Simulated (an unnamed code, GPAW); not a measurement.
# Screening of a field by 1T-CaCl2 bilayer, AA

Aim: the dipole that a field along the normal induces in 1T-CaCl2 bilayer, AA.

Program: GPAW 26.7.0 and the unnamed code. Level of theory: unnamed-code plane waves; layer without images along its normal, relaxation of atoms and in-plane cell, with D3(BJ) dispersion, in the first sound run; inputs show where later runs differ. Results are calculated unless marked as measured.

**1. The starting structure**

The cell holds 6 atoms: 4 Cl and 2 Ca. Cell: a = 3.762 Å, b = 3.762 Å, c = 23.595 Å, α = 90.0°, β = 90.0°, γ = 120.0°. Regions: layer 1: 1T-CaCl2, 3 atoms (2 Cl and 1 Ca); layer 2: 1T-CaCl2, 3 atoms (2 Cl and 1 Ca). Vacuum lies along c.

**2. Relaxation**

The atoms are relaxed first, since the surface dipole, and with it the work function, follows the positions of the outer layers.

Input file input.yaml:

```yaml
crystal:
  lattice:
    - [3.762452, 0.0, 0.0]
    - [-1.881226, 3.2583790125, 0.0]
    - [0.0, 0.0, 23.5946283213]
  atoms:
    - { symbol: Cl, position: [0.6666666667, 0.3333333333, 0.2966776973] }
    - { symbol: Ca, position: [0.0, 0.0, 0.3654923893] }
    - { symbol: Cl, position: [0.3333333333, 0.6666666667, 0.4343070813] }
    - { symbol: Cl, position: [0.6666666667, 0.3333333333, 0.5656929187] }
    - { symbol: Ca, position: [0.0, 0.0, 0.6345076107] }
    - { symbol: Cl, position: [0.3333333333, 0.6666666667, 0.7033223027] }
  periodic: [true, true, false]
kpoints:
  mp_grid: { grid: [9, 9, 1] }
hamiltonian:
  xc: pbe
  dispersion: d3bj
scf:
  occupations: { method: fermi_dirac, width: 0.05 }
relax:
  f_tol: 0.01
  max_steps: 90
  cell: {}
```

The run is started by

```sh
dft run input.yaml --threads 4 --pin off --max-ram 8192MiB --backend cpu --events-out ev --progress --plain --runs-dir out
```

Numbers of over 12 decimals in the logs are rounded to 6 here.

What it wrote:

```text
Warning: crystal.periodic: the lattice vector that does not repeat stood 0.000° off the slab's normal, 23.595 Å along it as the deck builds it. The run solves the slab on a vector along the normal, 42.989 Å long, with every atom where it was (on the deck's vector they left 14.00 Å outside them, and the widest stretch free of ions among them is 3.10 Å). A fractional position that the run reports is one of the run's ce [...]
crystal.periodic: the lattice vector that does not repeat stood 0.000° off the slab's normal, 23.595 Å along it as the deck builds it. The run solves the slab on a vector along the normal, 42.989 Å long, with every atom where it was (on the deck's vector they left 14.00 Å outside them, and the widest stretch free of ions among them is 3.10 Å). A fractional position that the run reports is one of the run's cell, which [...]
Engine: dft, x86_64-unknown-linux-gnu
Pseudopotentials: kind: paw
Pseudopotential: Cl, paw, valence charge 7, recommended cutoff 420 eV (normal), Cl.paw
Pseudopotential: Ca, paw, valence charge 10, recommended cutoff 420 eV (normal), Ca.paw
Functional definition: PBE
  parameter kappa = 0.804
  parameter beta = 0.066725
  exchange = pbe_x(kappa = kappa, mu = beta*pi^2/3)
  correlation = pbe_c(beta = beta)
Crystal: 6 atoms, lattice volume = 527.027 Å³
Basis set: ecut = 420 eV, 10319 PW (Γ), exchange–correlation on 54×54×576 points (8 copies of the dense FFT grid, shifted against one another)
Bands: 30, of which v1, the nominal top of the filled ones, is band 24 counted from 1 (23 counted from 0)
Symmetry: 12 space group operations
Space group: P-3m1 (ITA 164), of the structure as read, at distance tolerance 8.1e-5 Å
k-points: 12 of 81
Non-local potential: Cl, projectors of the file, l = 0: 2, l = 1: 2, l = 2: 2
Non-local potential: Ca, projectors of the file, l = 0: 3, l = 1: 2, l = 2: 2
PAW form: soft (Blöchl's): semilocal exchange-correlation on the pseudo side does not see the compensation charge
PAW one-centre angular grid: Cl, 110 points (default); XC on 64 Gauss nodes
PAW one-centre angular grid: Ca, 110 points (default); XC on 64 Gauss nodes
Initial density: superposition of atomic densities (neutral atoms: chi_scale 0, normalization atom), corrected by the library's trained network
Initial wavefunctions: pseudopotential atomic-orbital guess
Functional: x = pbe(κ = 0.804, μ = 0.219515), c = pbe(β = 0.066725)
SCF iter   1: F=—  HF=-7966.744890 eV  |F-HF|=—  |Δ(HF+E_count)|=         —  Δρ=3.69e-4  dr2=1.15e-3  ethr=1.77e-3  ⟨swp⟩=24.2  Hψ=4029  notcnv=0
preconditioner: auto → Resta (q_TF=auto, 1.830 Å⁻¹)  ε∞=1.5  [insulator: Δε(μ)=5.033 eV  Ē_g=14.695 eV  σ=0.050 eV  W_gap=1.00  n_scr=24 (ndim 8)  ℏωp=10.7 eV  f_vac=0.698  D(μ)=0.00/eV (n_scr^D=0)  ε∞_Penn≈1.5  vacuum switching on, ρ_ref=1.6e-2 e/Å³]
SCF iter   2: F=—  HF=-7966.747174 eV  |F-HF|=—  |Δ(HF+E_count)|=   2.28e-3  Δρ=1.96e-4  dr2=1.91e-4  ethr=2.39e-6  ⟨swp⟩=3.8  Hψ=1076  notcnv=0  defer=18
SCF iter   3: F=—  HF=-7966.747439 eV  |F-HF|=—  |Δ(HF+E_count)|=   2.65e-4  Δρ=6.18e-5  dr2=1.93e-5  ethr=3.98e-7  ⟨swp⟩=3.0  Hψ=728  notcnv=0  defer=18
SCF iter   4: F=—  HF=-7966.747711 eV  |F-HF|=—  |Δ(HF+E_count)|=   2.72e-4  Δρ=1.61e-5  dr2=2.25e-6  ethr=4.02e-8  ⟨swp⟩=3.3  Hψ=745  notcnv=0  defer=18
SCF iter   5: F=—  HF=-7966.747714 eV  |F-HF|=—  |Δ(HF+E_count)|=   2.85e-6  Δρ=6.83e-6  dr2=6.68e-7  ethr=4.69e-9  ⟨swp⟩=3.2  Hψ=751  notcnv=0  defer=18
SCF iter   6: F=-7966.747714 eV  HF=-7966.747714 eV  |F-HF|=2.05e-8  |Δ(HF+E_count)|=   2.85e-8  Δρ=2.39e-6  dr2=2.98e-8  ethr=2.08e-10  ⟨swp⟩=4.5  Hψ=1755  notcnv=0
SCF 1 converged in 6 iterations: F = -7966.747714 eV  dr2 = 2.98e-8
  greatest PAW one-centre occupation: 0.995 electrons in one spin orbital (limit 2), on the Ca atom at site 4 (counted from 0), in its partial waves of l = 0
relax step   1: F+E_penalty+E_count = -7966.74771392 eV  Δ(F+E_penalty+E_count) = +0.000e0 eV  max|allowed force component| = 3.349e-1 eV/Å  Δτ_max = 0.0000 Å  P = +4.813 N/m  Ω = 527.027 Å³  fix = [c, alpha, beta]  reactions: c +0.000 N/m  (6 SCF iters, dr2 threshold 1.00e-7 eV, accepted)
Crystal: 6 atoms, lattice volume = 575.701 Å³
Basis set: ecut = 420 eV, 11399 PW (Γ), exchange–correlation on 54×54×576 points (8 copies of the dense FFT grid, shifted against one another)
Initial density: handed on by an earlier stage of this run
Initial wavefunctions: those handed on with the density
iter 1 solved again at ethr=3.01e-4 eV; its pass at ethr=3.10e-3 eV (dr2=1.44e-1 eV) is discarded
SCF iter   1: F=—  HF=-7967.087535 eV  |F-HF|=—  |Δ(HF+E_count)|=         —  Δρ=3.45e-3  dr2=1.42e-1  ethr=3.01e-4  ⟨swp⟩=2.5  Hψ=2951  notcnv=0
preconditioner: auto → Resta (q_TF=auto, 1.803 Å⁻¹)  ε∞=1.7  [insulator: Δε(μ)=5.599 eV  Ē_g=10.614 eV  σ=0.050 eV  W_gap=1.00  n_scr=24 (ndim 8)  ℏωp=8.8 eV  f_vac=0.711  D(μ)=0.00/eV (n_scr^D=0)  ε∞_Penn≈1.7  vacuum switching on, ρ_ref=8.2e-3 e/Å³]
SCF iter   2: F=—  HF=-7967.054698 eV  |F-HF|=—  |Δ(HF+E_count)|=   3.28e-2  Δρ=1.61e-3  dr2=1.37e-2  ethr=2.95e-4  ⟨swp⟩=2.8  Hψ=692  notcnv=0  defer=4
SCF iter   3: F=—  HF=-7967.052832 eV  |F-HF|=—  |Δ(HF+E_count)|=   1.87e-3  Δρ=6.07e-4  dr2=2.77e-3  ethr=2.84e-5  ⟨swp⟩=2.8  Hψ=697  notcnv=0  defer=4
SCF iter   4: F=—  HF=-7967.052917 eV  |F-HF|=—  |Δ(HF+E_count)|=   8.52e-5  Δρ=1.15e-4  dr2=5.51e-5  ethr=5.77e-6  ⟨swp⟩=2.7  Hψ=672  notcnv=0  defer=4
SCF iter   5: F=—  HF=-7967.053124 eV  |F-HF|=—  |Δ(HF+E_count)|=   2.07e-4  Δρ=4.12e-5  dr2=2.07e-5  ethr=1.15e-7  ⟨swp⟩=3.0  Hψ=728  notcnv=0  defer=4
SCF iter   6: F=—  HF=-7967.053118 eV  |F-HF|=—  |Δ(HF+E_count)|=   5.31e-6  Δρ=9.16e-6  dr2=6.38e-7  ethr=4.31e-8  ⟨swp⟩=3.2  Hψ=687  notcnv=0  defer=4
SCF iter   7: F=-7967.053118 eV  HF=-7967.053118 eV  |F-HF|=1.47e-8  |Δ(HF+E_count)|=   8.74e-9  Δρ=3.08e-6  dr2=6.31e-8  ethr=1.25e-9  ⟨swp⟩=5.7  Hψ=1485  notcnv=0
SCF 2 converged in 7 iterations: F = -7967.053118 eV  dr2 = 6.31e-8
relax step   2: F+E_penalty+E_count = -7967.05311841 eV  Δ(F+E_penalty+E_count) = -3.054e-1 eV  max|allowed force component| = 2.822e-1 eV/Å  Δτ_max = 0.1910 Å  P = +3.417 N/m  Ω = 575.701 Å³  energy of the carried Pulay correction = -3.330e-4 eV  fix = [c, alpha, beta]  reactions: c +0.000 N/m  (7 SCF iters, dr2 threshold 6.00e-7 eV, accepted)
Crystal: 6 atoms, lattice volume = 601.899 Å³
Basis set: ecut = 420 eV, 11795 PW (Γ), exchange–correlation on 54×54×576 points (8 copies of the dense FFT grid, shifted against one another)
iter 1 solved again at ethr=2.71e-4 eV; its pass at ethr=3.10e-3 eV (dr2=1.30e-1 eV) is discarded
SCF iter   1: F=—  HF=-7967.151417 eV  |F-HF|=—  |Δ(HF+E_count)|=         —  Δρ=4.23e-3  dr2=1.31e-1  ethr=2.71e-4  ⟨swp⟩=2.2  Hψ=2887  notcnv=0
preconditioner: auto → Resta (q_TF=auto, 1.790 Å⁻¹)  ε∞=1.6  [insulator: Δε(μ)=5.638 eV  Ē_g=10.652 eV  σ=0.050 eV  W_gap=1.00  n_scr=24 (ndim 8)  ℏωp=8.6 eV  f_vac=0.721  D(μ)=0.00/eV (n_scr^D=0)  ε∞_Penn≈1.6  vacuum switching on, ρ_ref=8.2e-3 e/Å³]
SCF iter   2: F=—  HF=-7967.141618 eV  |F-HF|=—  |Δ(HF+E_count)|=   9.80e-3  Δρ=1.99e-3  dr2=1.82e-2  ethr=2.71e-4  ⟨swp⟩=3.9  Hψ=651  notcnv=0
SCF iter   3: F=—  HF=-7967.144634 eV  |F-HF|=—  |Δ(HF+E_count)|=   3.02e-3  Δρ=9.06e-4  dr2=4.23e-3  ethr=3.80e-5  ⟨swp⟩=2.5  Hψ=634  notcnv=0  defer=2
SCF iter   4: F=—  HF=-7967.145988 eV  |F-HF|=—  |Δ(HF+E_count)|=   1.35e-3  Δρ=1.26e-4  dr2=9.06e-5  ethr=8.81e-6  ⟨swp⟩=2.3  Hψ=598  notcnv=0  defer=2
SCF iter   5: F=—  HF=-7967.146150 eV  |F-HF|=—  |Δ(HF+E_count)|=   1.62e-4  Δρ=4.77e-5  dr2=1.64e-5  ethr=1.89e-7  ⟨swp⟩=2.8  Hψ=720  notcnv=0  defer=2
SCF iter   6: F=—  HF=-7967.146152 eV  |F-HF|=—  |Δ(HF+E_count)|=   2.32e-6  Δρ=1.64e-5  dr2=1.49e-6  ethr=3.41e-8  ⟨swp⟩=2.4  Hψ=571  notcnv=0  defer=2
SCF iter   7: F=-7967.146153 eV  HF=-7967.146152 eV  |F-HF|=1.81e-8  |Δ(HF+E_count)|=   5.87e-7  Δρ=3.53e-6  dr2=7.76e-8  ethr=1.25e-9  ⟨swp⟩=6.0  Hψ=1610  notcnv=0
SCF 3 converged in 7 iterations: F = -7967.146153 eV  dr2 = 7.76e-8
relax step   3: F+E_penalty+E_count = -7967.14615251 eV  Δ(F+E_penalty+E_count) = -9.303e-2 eV  max|allowed force component| = 8.411e-2 eV/Å  Δτ_max = 0.1951 Å  P = +1.093 N/m  Ω = 601.899 Å³  energy of the carried Pulay correction = -5.004e-4 eV  fix = [c, alpha, beta]  reactions: c +0.000 N/m  (7 SCF iters, dr2 threshold 6.00e-7 eV, accepted)
[...]
relax step   4: F+E_penalty+E_count = -7967.15725362 eV  Δ(F+E_penalty+E_count) = -1.110e-2 eV  max|allowed force component| = 4.033e-2 eV/Å  Δτ_max = 0.1698 Å  P = +0.099 N/m  Ω = 616.617 Å³  energy of the carried Pulay correction = -5.911e-4 eV  fix = [c, alpha, beta]  reactions: c +0.000 N/m  (6 SCF iters, dr2 threshold 6.00e-7 eV, accepted)
[...]
relax step   5: F+E_penalty+E_count = -7967.15971619 eV  Δ(F+E_penalty+E_count) = -2.463e-3 eV  max|allowed force component| = 8.083e-3 eV/Å  Δτ_max = 0.0470 Å  P = -0.001 N/m  Ω = 618.034 Å³  energy of the carried Pulay correction = -5.998e-4 eV  fix = [c, alpha, beta]  reactions: c -0.000 N/m  (6 SCF iters, dr2 threshold 1.02e-7 eV, accepted)
[...]
relax step   6: F+E_penalty+E_count = -7967.15985431 eV  Δ(F+E_penalty+E_count) = -1.381e-4 eV  max|allowed force component| = 2.095e-3 eV/Å  Δτ_max = 0.0140 Å  P = +0.008 N/m  Ω = 617.653 Å³  energy of the carried Pulay correction = -5.974e-4 eV  fix = [c, alpha, beta]  reactions: c +0.000 N/m  (9 SCF iters, accepted)
Basis set: ecut = 420 eV, 12035 PW (Γ), exchange–correlation on 60×60×576 points (8 copies of the dense FFT grid, shifted against one another)
Initial wavefunctions: pseudopotential atomic-orbital guess (no wavefunctions were taken with the density)
iter 1 solved again at ethr=1.05e-5 eV; its pass at ethr=3.10e-3 eV (dr2=5.05e-3 eV) is discarded
SCF iter   1: F=—  HF=-7967.161126 eV  |F-HF|=—  |Δ(HF+E_count)|=         —  Δρ=7.86e-5  dr2=4.30e-6  ethr=1.05e-5  ⟨swp⟩=4.5  Hψ=4774  notcnv=0
eigensolver tolerance schedule: the retry pair's looser diagonalisation over-reported the residual by 1172.93 of it (diagonalisation noise at an unbounded share of the residual, at the tolerance the schedule requests for it); recorded, not acted on — ethr = c·dr2/N_el stays at c = 1.0e-1
SCF iter   2: F=—  HF=-7967.161613 eV  |F-HF|=—  |Δ(HF+E_count)|=   4.87e-4  Δρ=4.00e-5  dr2=1.12e-6  ethr=8.96e-9  ⟨swp⟩=4.2  Hψ=1038  notcnv=0
SCF iter   3: F=—  HF=-7967.161729 eV  |F-HF|=—  |Δ(HF+E_count)|=   1.16e-4  Δρ=5.24e-6  dr2=2.30e-7  ethr=2.33e-9  ⟨swp⟩=2.2  Hψ=675  notcnv=0
SCF iter   4: F=—  HF=-7967.161730 eV  |F-HF|=—  |Δ(HF+E_count)|=   5.64e-7  Δρ=1.48e-6  dr2=8.32e-9  ethr=4.79e-10  ⟨swp⟩=3.2  Hψ=741  notcnv=0
SCF iter   5: F=—  HF=-7967.161730 eV  |F-HF|=—  |Δ(HF+E_count)|=   2.55e-9  Δρ=2.85e-7  dr2=2.13e-10  ethr=1.73e-11  ⟨swp⟩=2.3  Hψ=671  notcnv=0
SCF iter   6: F=—  HF=-7967.161730 eV  |F-HF|=—  |Δ(HF+E_count)|=  1.46e-10  Δρ=6.94e-8  dr2=2.78e-11  ethr=1.00e-12  ⟨swp⟩=3.3  Hψ=785  notcnv=0
SCF iter   7: F=-7967.161730 eV  HF=-7967.161730 eV  |F-HF|=3.21e-10  |Δ(HF+E_count)|=  5.08e-10  Δρ=3.22e-8  dr2=5.87e-12  ethr=1.00e-12  ⟨swp⟩=7.9  Hψ=2000  notcnv=0
SCF 7 converged in 7 iterations: F = -7967.161730 eV  dr2 = 5.87e-12
relax step   7: F+E_penalty+E_count = -7967.16172997 eV  Δ(F+E_penalty+E_count) = -1.876e-3 eV  max|allowed force component| = 2.025e-3 eV/Å  Δτ_max = 0.0000 Å  P = +0.038 N/m  Ω = 617.653 Å³  fix = [c, alpha, beta]  reactions: c +0.000 N/m  stress off target by 3.79e-2 N/m on what of the cell is left free  SCF on the basis re-selected at this cell (its energy is not comparable with the rows above)  (7 SCF iters)
basis re-selected at this cell: Δ(F+E_penalty+E_count) = -1.876e-3 eV, ΔP = +0.030 N/m vs the last step (what re-selecting the basis moved, of the pressure what is left beyond the Pulay correction that the steps carried, after the strain that the cell walked since its last selection, with what the two solves' SCF thresholds leave and, on support functions, any second-order correction that the steps lacked; it is no measure of the basis error at this ecutwfc). The dense FFT grid was sized anew with the basis: this SCF ran on 30×30×288 points, the steps before it on 27×27×288, so part of this shift can come from that change (see relax.cell in the input reference). [rest of the remark cut]
SCF converged after 7 iterations
Free energy (F): -7967.161730 eV
Harris-Foulkes:  -7967.161730 eV  (|F-HF|=3.21e-10)
Internal energy: -7967.161730 eV  (E = F + TS)
E sigma→0 (E₀):  -7967.161730 eV
Fermi energy:    -5.251966 eV
--- Per-component energies (eV) ---
  E_band       = -893.546199
  E_kinetic    = 1202.880494
  E_local      = -106610.206837  (includes V_loc(G=0)·N_el)
  E_nonlocal   = 240.667497
  E_hartree    = 52611.781661
  E_xc         = -705.661764
  E_vxc        = -833.860198  (∫ρ·V_xc dr)
  E_paw        = -4353.982082  (= ΣΔE_a)
  E_vpaw       = -116.590978  (= ΣTr[D̂ρ^β])
  E_aug_tail   = 0.000349  (compensation charges beyond the density's cutoff)
  E_ewald      = 49648.432295
  E_disp       = -1.073343  (pairwise vdW)
  E_smearing   = -0.000000  (= −TS)
  E_closure    = 0.000000  (closes the sum)
  Σ components = -7967.161730   (vs F -7967.161730, Δ=0.00e0)
--- Forces (eV/Å), atoms counted from 1 ---
  atom   1  Cl     0.00000000     0.00000000    -0.00202535
  atom   2  Ca     0.00000000    -0.00000000     0.00140065
  atom   3  Cl    -0.00000000    -0.00000000    -0.00082917
  atom   4  Cl    -0.00000000     0.00000000     0.00082917
  atom   5  Ca     0.00000000     0.00000000    -0.00140065
  atom   6  Cl     0.00000000    -0.00000000     0.00202535
  max |Σ_I F_I| component: 4.34e-19 eV/Å
--- 2D stress c σ (N/m, compression-positive) ---
        0.037908       0.000000      -0.000000
        0.000000       0.037908      -0.000000
       -0.000000      -0.000000       0.000000
  P = ½ c Tr σ = 0.0379 N/m
--- Relaxed structure (6 steps of the walk, 6 accepted, 1 SCFs on fresh bases) ---
  F+E_penalty+E_count = -7967.16172997 eV   max|allowed force component| = 2.025e-3 eV/Å   (the final SCF, on the basis selected at the relaxed cell)
  cell:  # Å, volume = 617.6526 Å³
    - [4.073117, 0.0, 0]
    - [-2.036558, 3.527423, 0]
    - [0, 0, 42.989257]
  atoms:
    - { symbol: Cl, position: [0.666667, 0.333333, 0.174462] }
    - { symbol: Ca, position: [0, 0, 0.207407] }
    - { symbol: Cl, position: [0.333333, 0.666667, 0.240178] }
    - { symbol: Cl, position: [0.666667, 0.333333, 0.308672] }
    - { symbol: Ca, position: [0, 0, 0.341442] }
    - { symbol: Cl, position: [0.333333, 0.666667, 0.374388] }
```

Wall time 17 s (4 threads of Intel Xeon 6975P-C (Granite Rapids), shared host); peak memory 1 GiB.

The steps of the relaxation:

| step | energy less that of the first step (eV) | largest force component (eV/Å) | volume (Å³) |
| --- | --- | --- | --- |
| 1 | 0.0000 | 0.3349 | 527.03 |
| 2 | -0.3054 | 0.2822 | 575.70 |
| 3 | -0.3984 | 0.0841 | 601.90 |
| 4 | -0.4095 | 0.0403 | 616.62 |
| 5 | -0.4120 | 0.0081 | 618.03 |
| 6 | -0.4121 | 0.0021 | 617.65 |
| 7* | -0.4140 | 0.0020 | 617.65 |

Relaxation steps marked * repeat the geometry before them on a plane-wave basis chosen anew for their cell, so energy and pressure can jump there.

The run keeps the 12 symmetry operations that it works with, so distortions that break them were not tested.

| cell as run | before | after | change |
| --- | --- | --- | --- |
| a (Å) | 3.762 | 4.073 | +8.3 % |
| b (Å) | 3.762 | 4.073 | +8.3 % |

The atoms that moved most (Å, along periodic axes as changes of fractional coordinates times the final cell, across vacuum about the mean position):

| atom | dx | dy | dz | length |
| --- | --- | --- | --- | --- |
| Cl6 | 0.000 | 0.000 | -0.500 | 0.500 |
| Cl1 | 0.000 | 0.000 | 0.500 | 0.500 |
| Ca2 | 0.000 | 0.000 | 0.293 | 0.293 |
| Ca5 | 0.000 | 0.000 | -0.293 | 0.293 |
| Cl4 | 0.000 | 0.000 | -0.078 | 0.078 |
| Cl3 | 0.000 | 0.000 | 0.078 | 0.078 |

The relaxed structure:

```xyz
6
Lattice="4.0731 0.0000 0.0000 -2.0366 3.5274 0.0000 0.0000 0.0000 42.9893" Properties=species:S:1:pos:R:3
Cl    2.0366    1.1758    7.5000
Ca    0.0000    0.0000    8.9163
Cl    0.0000    2.3516   10.3251
Cl    2.0366    1.1758   13.2696
Ca    0.0000    0.0000   14.6783
Cl    0.0000    2.3516   16.0946
```

This step gave:

```yaml
free_energy: -7967.1617 eV
gap_by_band_count: 5.542 eV
symmetry_operations: 12
```

The relaxation lowered the energy of the cell by 0.414 eV.

[end of part 1 of 3]

[Logs are printed without paths, hosts, clocks, repeated set-up lines and the standing remarks that a program may print on its own settings, such as how far it seeks lower states.]

[Hosts, paths, dates, database ids (printed as entryN), source tags and the programs' standing remarks are cut or masked in the printed files.]
